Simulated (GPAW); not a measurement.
**A Ag chain with a P atom bridging one bond: relaxation, then transmission at several levels**

How well does a Ag chain with a P atom bridging one bond conduct once its atoms have relaxed, and how much do cheaper levels lose?

Program: GPAW 26.7.0. Level of theory: GPAW LCAO, PAW setups; relaxation of the junction within the symmetry of its start, lead ends held, in the first sound run; inputs show where later runs differ. Results are calculated unless marked as measured.

Report form: the programs' logs are mostly left out.

**1. Starting point**

The cell holds 15 atoms: 14 Ag and 1 P. Its edges and angles: a = 9.000 Å, b = 9.000 Å, c = 37.440 Å, α = 90.0°, β = 90.0°, γ = 90.0°. Regions: left lead, 7 atoms (7 Ag); channel, 1 atom (1 P); right lead, 7 atoms (7 Ag). Vacuum lies along a and b. The structure is stacked along c, and the current runs across the ab planes.

Structure file:

```cif
data_structure
_symmetry_space_group_name_H-M 'P 1'
_symmetry_Int_Tables_number 1
_cell_length_a 9.0000
_cell_length_b 9.0000
_cell_length_c 37.4400
_cell_angle_alpha 90.000
_cell_angle_beta 90.000
_cell_angle_gamma 90.000
_cell_volume 3032.64
loop_
_atom_site_label
_atom_site_type_symbol
_atom_site_fract_x
_atom_site_fract_y
_atom_site_fract_z
_atom_site_occupancy
Ag1 Ag 0.50000 0.50000 0.03552 1
Ag2 Ag 0.50000 0.50000 0.10657 1
Ag3 Ag 0.50000 0.50000 0.17762 1
Ag4 Ag 0.50000 0.50000 0.24866 1
Ag5 Ag 0.50000 0.50000 0.31971 1
Ag6 Ag 0.50000 0.50000 0.39076 1
Ag7 Ag 0.50000 0.50000 0.46181 1
P8 P 0.70392 0.50000 0.50000 1
Ag9 Ag 0.50000 0.50000 0.53819 1
Ag10 Ag 0.50000 0.50000 0.60924 1
Ag11 Ag 0.50000 0.50000 0.68029 1
Ag12 Ag 0.50000 0.50000 0.75134 1
Ag13 Ag 0.50000 0.50000 0.82238 1
Ag14 Ag 0.50000 0.50000 0.89343 1
Ag15 Ag 0.50000 0.50000 0.96448 1
```

**2. Relaxation**

Transmission follows bond lengths closely, so the atoms between the held lead ends are relaxed first, within whatever symmetry the start has.

The input, run.py:

```python
import json
from ase import Atoms
from ase.constraints import FixAtoms
from ase.optimize import BFGS
from gpaw import GPAW, FermiDirac

device = Atoms(
    ['Ag', 'Ag', 'Ag', 'Ag', 'Ag', 'Ag', 'Ag', 'P', 'Ag', 'Ag', 'Ag', 'Ag', 'Ag', 'Ag', 'Ag'],
    positions=[
        [4.50000, 4.50000, 1.33000],
        [4.50000, 4.50000, 3.99000],
        [4.50000, 4.50000, 6.65000],
        [4.50000, 4.50000, 9.31000],
        [4.50000, 4.50000, 11.97000],
        [4.50000, 4.50000, 14.63000],
        [4.50000, 4.50000, 17.29000],
        [6.33526, 4.50000, 18.72000],
        [4.50000, 4.50000, 20.15000],
        [4.50000, 4.50000, 22.81000],
        [4.50000, 4.50000, 25.47000],
        [4.50000, 4.50000, 28.13000],
        [4.50000, 4.50000, 30.79000],
        [4.50000, 4.50000, 33.45000],
        [4.50000, 4.50000, 36.11000]],
    cell=[[9.0, 0.0, 0.0], [0.0, 9.0, 0.0], [0.0, 0.0, 37.44]],
    pbc=True)

device.set_constraint(FixAtoms([0, 1, 2, 3, 4, 5, 9, 10, 11, 12, 13, 14]))
device.calc = GPAW(mode='lcao', basis='dzp', xc='PBE', h=0.18,
                   kpts={'size': (1, 1, 2), 'gamma': True},
                   symmetry={'tolerance': 1e-3, 'extra_ids': [1, 1, 1, 1, 1, 1, 0, 0, 0, 1, 1, 1, 1, 1, 1]},
                   occupations=FermiDirac(0.1), maxiter=250,
                   mixer=dict(beta=0.1, nmaxold=8, weight=100.0),
                   convergence=dict(density=0.0001), txt='relax.txt')
path = []
opt = BFGS(device, maxstep=0.15)
opt.attach(lambda: path.append((device.get_potential_energy(), device.positions.tolist(), device.get_forces().tolist())))
relaxed = bool(opt.run(fmax=0.05, steps=50))
json.dump(dict(relaxed=relaxed, path=path, positions=device.positions.tolist(), moments=device.get_magnetic_moments().tolist(),
               forces=device.get_forces(apply_constraint=False).tolist()), open('result.json', 'w'))
```

The run is started by

```
$ OMP_NUM_THREADS=1 OPENBLAS_NUM_THREADS=1 python run.py
```

The job ended after 25 min (1 thread of Arm Neoverse V1, shared host; peak memory 1.9 GiB).

Relaxation path (22 of 24):

```csv
step,energy less that of the first step (eV),largest force (eV/Å)
1,0.0000,0.1936
2,-0.0013,0.1801
3,-0.0008,0.4479
4,-0.0056,0.1654
5,-0.0064,0.1848
6,-0.0065,0.2718
8,-0.0119,0.1225
9,-0.0114,0.4265
10,-0.0151,0.2879
11,-0.0184,0.1725
12,-0.0245,0.2234
13,-0.0338,0.6937
14,-0.0839,0.5039
15,-0.0968,0.4475
16,-0.1184,0.4707
17,-0.1454,0.5104
19,-0.1977,0.5240
20,-0.2199,0.4532
21,-0.2402,0.2795
22,-0.2460,0.0996
23,-0.2482,0.0989
24,-0.2512,0.0457
```

The atoms that moved most (Å):

```
atom      dx     dy      dz  length
  P8  -1.071  0.000   0.000   1.071
 Ag9  -0.984  0.000   0.114   0.990
 Ag7  -0.984  0.000  -0.114   0.990
```

The relaxed structure:

```cif
data_structure
_symmetry_space_group_name_H-M 'P 1'
_symmetry_Int_Tables_number 1
_cell_length_a 9.0000
_cell_length_b 9.0000
_cell_length_c 37.4400
_cell_angle_alpha 90.000
_cell_angle_beta 90.000
_cell_angle_gamma 90.000
_cell_volume 3032.64
loop_
_atom_site_label
_atom_site_type_symbol
_atom_site_fract_x
_atom_site_fract_y
_atom_site_fract_z
_atom_site_occupancy
Ag1 Ag 0.50000 0.50000 0.03552 1
Ag2 Ag 0.50000 0.50000 0.10657 1
Ag3 Ag 0.50000 0.50000 0.17762 1
Ag4 Ag 0.50000 0.50000 0.24866 1
Ag5 Ag 0.50000 0.50000 0.31971 1
Ag6 Ag 0.50000 0.50000 0.39076 1
Ag7 Ag 0.39068 0.50000 0.45875 1
P8 P 0.58492 0.50000 0.50000 1
Ag9 Ag 0.39068 0.50000 0.54125 1
Ag10 Ag 0.50000 0.50000 0.60924 1
Ag11 Ag 0.50000 0.50000 0.68029 1
Ag12 Ag 0.50000 0.50000 0.75134 1
Ag13 Ag 0.50000 0.50000 0.82238 1
Ag14 Ag 0.50000 0.50000 0.89343 1
Ag15 Ag 0.50000 0.50000 0.96448 1
```

The relaxation lowered the energy of the cell by 0.251 eV (energies extrapolated to zero smearing; the optimiser's log prints free energies). The largest force left on a free atom is 0.046 eV/Å.

**3. GPAW, dzp**

Localised orbitals split the wire into layers that couple to their neighbours alone, which is what the Green's function method needs; double zeta with polarisation is the usual level for numbers.

This step: GPAW LCAO, PAW setups; Landauer transmission from Green's functions with principal layers (ASE), zero bias (GPAW 26.7.0).

The input, run.py:

```python
import json
import numpy as np
from ase import Atoms
from ase.transport.calculators import TransportCalculator
from gpaw import GPAW, FermiDirac
from gpaw.lcao.tools import get_lcao_hamiltonian
from scipy.linalg import eigh

# The junction with lead layers at both ends, along the third cell vector
device = Atoms(
    ['Ag', 'Ag', 'Ag', 'Ag', 'Ag', 'Ag', 'Ag', 'P', 'Ag', 'Ag', 'Ag', 'Ag', 'Ag', 'Ag', 'Ag'],
    positions=[
        [4.50000, 4.50000, 1.33000],
        [4.50000, 4.50000, 3.99000],
        [4.50000, 4.50000, 6.65000],
        [4.50000, 4.50000, 9.31000],
        [4.50000, 4.50000, 11.97000],
        [4.50000, 4.50000, 14.63000],
        [3.51615, 4.50000, 17.17555],
        [5.26424, 4.50000, 18.72000],
        [3.51615, 4.50000, 20.26445],
        [4.50000, 4.50000, 22.81000],
        [4.50000, 4.50000, 25.47000],
        [4.50000, 4.50000, 28.13000],
        [4.50000, 4.50000, 30.79000],
        [4.50000, 4.50000, 33.45000],
        [4.50000, 4.50000, 36.11000]],
    cell=[[9.0, 0.0, 0.0], [0.0, 9.0, 0.0], [0.0, 0.0, 37.44]],
    pbc=True)

# One principal layer of the lead: the first 4 atoms of the device
lead = Atoms(
    ['Ag', 'Ag', 'Ag', 'Ag'],
    positions=[
        [4.50000, 4.50000, 1.33000],
        [4.50000, 4.50000, 3.99000],
        [4.50000, 4.50000, 6.65000],
        [4.50000, 4.50000, 9.31000]],
    cell=[[9.0, 0.0, 0.0], [0.0, 9.0, 0.0], [0.0, 0.0, 10.64]],
    pbc=True)

settings = dict(mode='lcao', basis='dzp', xc='PBE', h=0.2,
                occupations=FermiDirac(0.1), maxiter=250,
                mixer=dict(beta=0.1, nmaxold=8, weight=100.0),
                convergence=dict(density=0.0001))
energies = np.arange(-2, 2 + 1e-9, 0.025)
eta = 0.0001
n1, n2 = 1, 1
# k and -k transmit alike, so half of the mesh across the current serves
mesh = [(i, j) for i in range(n1) for j in range(n2) if (i, j) <= (-i % n1, -j % n2)]
weights = np.array([1 if (i, j) == (-i % n1, -j % n2) else 2 for i, j in mesh]) / (n1 * n2)

# [... helper functions left out ...]
fermi_lead = ground_state(lead, (1, 1, 11), 'lead.txt')
fermi_device = ground_state(device, (1, 1, 2), 'device.txt')
# [... loop over the mesh left out, but for ...]
        # Shift the lead onto the potential of the device's first layer
        shift = ((H[:, 0, 0] - H0[:, 0, 0]) / S0[0, 0]).real.mean()
# [...]
kT = 8.617333e-5 * 300
bias = [0.1, 0.2, 0.5, 1.0, 1.5, 2.0]
# [... integrals and printing left out ...]
```

Wall time 1.9 min (1 thread); peak memory 1.4 GiB.

This step gave:

| Property | Result |
| --- | --- |
| conductance | 0.6996 G₀ |
| largest coupling past the next principal layer | 3.56e-5 eV |
| largest misfit of the first principal layer | 0.05448 eV |
| shift that aligns the lead | -7.03e-5 eV |
| basis functions of the junction | 391 |
| basis functions of a principal layer | 108 |
| transmission at the Fermi level (one spin) | 0.7010 |
| open channels of the lead at the Fermi level (one spin) | 1 |

One spin. Transmission, zone mean against energy, zero at the Fermi level:

energy (eV), transmission, zone mean and a bar:
```
   -2.000      0.054 ##
   -1.900      0.043 ##
   -1.800      0.023 #
   -1.700      0.008 
   -1.600      0.000 
   -1.500      0.000 
   -1.400      0.000 
   -1.300      0.000 
   -1.200      0.000 
   -1.100      0.000 
   -1.000      0.111 #####
   -0.900      0.268 ###########
   -0.800      0.389 #################
   -0.700      0.480 ####################
   -0.600      0.547 #######################
   -0.500      0.598 #########################
   -0.400      0.640 ###########################
   -0.300      0.674 #############################
   -0.200      0.697 ##############################
   -0.100      0.706 ##############################
   -0.075      0.706 ##############################
    0.000      0.701 ##############################
    0.100      0.685 #############################
    0.200      0.661 ############################
    0.300      0.634 ###########################
    0.400      0.608 ##########################
    0.500      0.586 #########################
    0.600      0.567 ########################
    0.700      0.552 #######################
    0.800      0.538 #######################
    0.900      0.523 ######################
    1.000      0.504 #####################
    1.100      0.480 ####################
    1.200      0.448 ###################
    1.300      0.408 #################
    1.400      0.362 ###############
    1.500      0.313 #############
    1.600      0.271 ###########
    1.700      0.244 ##########
    1.800      0.244 ##########
    1.900      0.279 ############
    2.000      0.349 ###############
```

Crossings of the lead's bands, unfolded to its shortest repeat. Open channels, zone mean against energy, zero at the Fermi level:

| energy (eV) | open channels, zone mean |
| --- | --- |
| -2.000 | 3 |
| -1.800 | 3 |
| -1.600 | 0 |
| -1.400 | 0 |
| -1.200 | 0 |
| -1.000 | 1 |
| -0.800 | 1 |
| -0.600 | 1 |
| -0.400 | 1 |
| -0.200 | 1 |
| 0.000 | 1 |
| 0.200 | 1 |
| 0.400 | 1 |
| 0.600 | 1 |
| 0.800 | 1 |
| 1.000 | 1 |
| 1.200 | 1 |
| 1.400 | 1 |
| 1.600 | 1 |
| 1.800 | 1 |
| 2.000 | 1 |

Not self-consistent under bias; the bias window is split evenly. Table of current through one cell, from the zero-bias transmission by bias:

| bias (V) | current through one cell, from the zero-bias transmission (μA) |
| --- | --- |
| 0.100 | 5.42 |
| 0.200 | 10.8 |
| 0.500 | 26.7 |
| 1.000 | 51.1 |
| 1.500 | 72.2 |
| 2.000 | 88.0 |

The transmission of the three most open eigenchannels by energy, zero at the Fermi level:

| energy (eV) | channel 1 | channel 2 | channel 3 |
| --- | --- | --- | --- |
| -2.000 | 0.0500 | 0.00240 | 0.00187 |
| -1.800 | 0.0221 | 2.4e-4 | 2.4e-4 |
| -1.600 | 2.3e-7 | 3.4e-8 | 0 |
| -1.400 | 7.3e-8 | 4.4e-12 | 0 |
| -1.200 | 4.0e-8 | 0 | 0 |
| -1.000 | 0.111 | 2.9e-10 | 2.8e-11 |
| -0.800 | 0.389 | 2.5e-8 | 0 |
| -0.600 | 0.547 | 2.9e-8 | 0 |
| -0.400 | 0.640 | 3.0e-8 | 0 |
| -0.200 | 0.697 | 3.1e-8 | 0 |
| 0.000 | 0.701 | 3.2e-8 | 0 |
| 0.200 | 0.661 | 3.2e-8 | 0 |
| 0.400 | 0.608 | 3.2e-8 | 0 |
| 0.600 | 0.567 | 3.3e-8 | 0 |
| 0.800 | 0.538 | 3.3e-8 | 0 |
| 1.000 | 0.504 | 3.3e-8 | 0 |
| 1.200 | 0.448 | 3.3e-8 | 0 |
| 1.400 | 0.362 | 3.4e-8 | 0 |
| 1.600 | 0.271 | 3.5e-8 | 0 |
| 1.800 | 0.244 | 3.6e-8 | 0 |
| 2.000 | 0.349 | 3.6e-8 | 0 |

Couplings past the next layer reach 3.6e-5 eV, small enough to drop; the matrix elements of the cell's first layer differ from the bulk lead's by up to 0.054 eV. That layer keeps its own values in the calculation, and only beyond it is the lead taken as perfect. The Fermi levels of lead and junction count from different zeros of potential, one for each periodic cell; with both set to zero, the small remaining shift is what aligns them. By hand: G = 0.6996 × 77.48 μS = 54.2 μS, a resistance of 18.4 kΩ; at 0.1 V a linear junction would pass 5.42 μA, and the integral over the bias window gives 5.42 μA.

**4. Single-zeta polarised basis**

The second zeta is dropped, the polarisation orbitals stay.

run.py: that of step 3 with these lines changed.

```diff
@@ -41,3 +41,3 @@
 
-settings = dict(mode='lcao', basis='dzp', xc='PBE', h=0.2,
+settings = dict(mode='lcao', basis='szp(dzp)', xc='PBE', h=0.2,
                 occupations=FermiDirac(0.1), maxiter=250,
```

The job ended after 67 s (1 thread; peak memory 1.3 GiB).

Numbers from this step:

```yaml
conductance: 0.6692 G₀
largest_misfit_of_the_first_principal_layer: 0.05379 eV
shift_that_aligns_the_lead: -0.001696 eV
basis_functions_of_the_junction: 219
basis_functions_of_a_principal_layer: 60
transmission_at_the_fermi_level_one_spin: 0.6707
```

One spin. The transmission, zone mean by energy, zero at the Fermi level:

```csv
energy (eV),"transmission, zone mean"
-2.000,0.0490
-1.800,0.0277
-1.600,0.00216
-1.400,3.6e-8
-1.200,3.2e-8
-1.000,0.0970
-0.800,0.341
-0.600,0.506
-0.400,0.607
-0.200,0.667
-0.100,0.677
0.000,0.671
0.200,0.625
0.400,0.566
0.600,0.519
0.800,0.486
1.000,0.449
1.200,0.393
1.400,0.308
1.600,0.218
1.800,0.173
2.000,0.222
```

Crossings of the lead's bands, unfolded to its shortest repeat. Table of open channels, zone mean by energy, zero at the Fermi level:

```csv
energy (eV),"open channels, zone mean"
-2.000,3
-1.800,3
-1.600,1
-1.400,0
-1.200,0
-1.000,1
-0.800,1
-0.600,1
-0.400,1
-0.200,1
0.000,1
0.200,1
0.400,1
0.600,1
0.800,1
1.000,1
1.200,1
1.400,1
1.600,1
1.800,1
2.000,1
```

Not self-consistent under bias; the bias window is split evenly. The current through one cell, from the zero-bias transmission by bias:

```csv
bias (V),"current through one cell, from the zero-bias transmission (μA)"
0.100,5.18
0.200,10.3
0.500,25.4
1.000,48.4
1.500,67.8
2.000,81.8
```

The transmission of the three most open eigenchannels by energy, zero at the Fermi level:

| energy (eV) | channel 1 | channel 2 | channel 3 |
| --- | --- | --- | --- |
| -2.000 | 0.0460 | 0.00175 | 0.00120 |
| -1.900 | 0.0391 | 0.00120 | 7.6e-4 |
| -1.800 | 0.0268 | 5.0e-4 | 3.2e-4 |
| -1.700 | 0.00981 | 2.9e-8 | 0 |
| -1.600 | 0.00216 | 3.0e-8 | 0 |
| -1.500 | 3.0e-8 | 0 | 0 |
| -1.400 | 3.6e-8 | 2.9e-12 | 0 |
| -1.300 | 3.1e-8 | 0 | 0 |
| -1.200 | 3.2e-8 | 0 | 0 |
| -1.100 | 1.6e-8 | 4.1e-10 | 0 |
| -1.000 | 0.0970 | 1.7e-8 | 0 |
| -0.900 | 0.227 | 2.6e-8 | 0 |
| -0.800 | 0.341 | 2.8e-8 | 0 |
| -0.700 | 0.434 | 2.9e-8 | 0 |
| -0.600 | 0.506 | 2.9e-8 | 0 |
| -0.500 | 0.561 | 3.0e-8 | 0 |
| -0.400 | 0.607 | 3.0e-8 | 0 |
| -0.300 | 0.643 | 3.0e-8 | 0 |
| -0.200 | 0.667 | 3.0e-8 | 0 |
| -0.100 | 0.677 | 3.0e-8 | 0 |
| 0.000 | 0.671 | 3.1e-8 | 0 |
| 0.100 | 0.652 | 3.1e-8 | 0 |
| 0.200 | 0.625 | 3.1e-8 | 0 |
| 0.300 | 0.595 | 3.1e-8 | 0 |
| 0.400 | 0.566 | 3.1e-8 | 0 |
| 0.500 | 0.541 | 3.1e-8 | 0 |
| 0.600 | 0.519 | 3.2e-8 | 0 |
| 0.700 | 0.502 | 3.2e-8 | 0 |
| 0.800 | 0.486 | 3.2e-8 | 0 |
| 0.900 | 0.469 | 3.2e-8 | 0 |
| 1.000 | 0.449 | 3.3e-8 | 0 |
| 1.100 | 0.424 | 3.3e-8 | 0 |
| 1.200 | 0.393 | 3.3e-8 | 0 |
| 1.300 | 0.353 | 3.4e-8 | 0 |
| 1.400 | 0.308 | 3.5e-8 | 0 |
| 1.500 | 0.261 | 3.6e-8 | 0 |
| 1.600 | 0.218 | 3.8e-8 | 0 |
| 1.700 | 0.187 | 4.0e-8 | 0 |
| 1.800 | 0.173 | 4.1e-8 | 0 |
| 1.900 | 0.184 | 4.2e-8 | 0 |
| 2.000 | 0.222 | 4.2e-8 | 0 |

The conductance, 0.669 G₀, lies 4.3 % below that of the dzp run.

**5. Minimal basis**

One function for each valence shell of the setup, as for a first survey of a large system.

run.py: that of step 4 with these lines changed.

```diff
@@ -41,3 +41,3 @@
 
-settings = dict(mode='lcao', basis='szp(dzp)', xc='PBE', h=0.2,
+settings = dict(mode='lcao', basis='sz(dzp)', xc='PBE', h=0.2,
                 occupations=FermiDirac(0.1), maxiter=250,
```

Run time: 53 s. Hardware: 1 thread; peak memory 1.3 GiB.

Numbers from this step:

| Quantity | Value |
| --- | --- |
| conductance | 0.6284 G₀ |
| thermopower | 1.696 μV/K |
| largest coupling past the next principal layer | 3.59e-5 eV |
| largest misfit of the first principal layer | 0.03473 eV |
| shift that aligns the lead | -4.61e-4 eV |
| basis functions of the junction | 172 |
| basis functions of a principal layer | 48 |
| transmission at the Fermi level (one spin) | 0.6297 |

One spin. Transmission, zone mean against energy, zero at the Fermi level:

```csv
energy (eV),"transmission, zone mean"
-2.000,0.0863
-1.800,0.0780
-1.600,0.0443
-1.400,4.8e-7
-1.200,2.9e-12
-1.000,0.0639
-0.800,0.306
-0.600,0.473
-0.400,0.576
-0.200,0.633
-0.100,0.639
0.000,0.630
0.200,0.583
0.400,0.528
0.600,0.489
0.800,0.467
1.000,0.450
1.200,0.420
1.400,0.364
1.600,0.286
1.800,0.219
2.000,0.203
```

The conductance, 0.628 G₀, lies 10 % below that of the dzp run.

**6. revPBE in the dzp basis: xc = "revPBE"**

Back in the dzp basis, the functional changes from PBE to revPBE, to set the spread between functionals beside that between bases.

run.py: that of step 5 with these lines changed.

```diff
@@ -41,3 +41,3 @@
 
-settings = dict(mode='lcao', basis='sz(dzp)', xc='PBE', h=0.2,
+settings = dict(mode='lcao', basis='dzp', xc='revPBE', h=0.2,
                 occupations=FermiDirac(0.1), maxiter=250,
```

It took 1.9 min on 1 thread; peak memory 1.4 GiB.

Numbers from this step:

```
conductance                                    : 0.6877 G₀
largest coupling past the next principal layer : 3.58e-5 eV
largest misfit of the first principal layer    : 0.05279 eV
shift that aligns the lead                     : -0.001132 eV
basis functions of the junction                : 391
basis functions of a principal layer           : 108
transmission at the Fermi level (one spin)     : 0.6890
```

One spin. The transmission, zone mean by energy, zero at the Fermi level:

| energy (eV) | transmission, zone mean |
| --- | --- |
| -2.000 | 0.0416 |
| -1.800 | 0.00936 |
| -1.600 | 3.4e-8 |
| -1.400 | 1.5e-8 |
| -1.200 | 3.9e-8 |
| -1.075 | 0.706 |
| -1.000 | 0.113 |
| -0.800 | 0.383 |
| -0.600 | 0.536 |
| -0.400 | 0.629 |
| -0.200 | 0.685 |
| -0.075 | 0.694 |
| 0.000 | 0.689 |
| 0.200 | 0.649 |
| 0.400 | 0.598 |
| 0.600 | 0.558 |
| 0.800 | 0.530 |
| 1.000 | 0.499 |
| 1.200 | 0.448 |
| 1.400 | 0.368 |
| 1.600 | 0.282 |
| 1.800 | 0.257 |
| 2.000 | 0.357 |

The conductance, 0.688 G₀, lies 1.7 % below that of the dzp run.

(Continued in part 2 of 2.)

[Logs are printed without paths, hosts, clocks, repeated set-up lines and the standing remarks that a program may print on its own settings, such as how far it seeks lower states.]

[Hosts, paths, dates, database ids (printed as entryN), source tags and the programs' standing remarks are cut or masked in the printed files.]
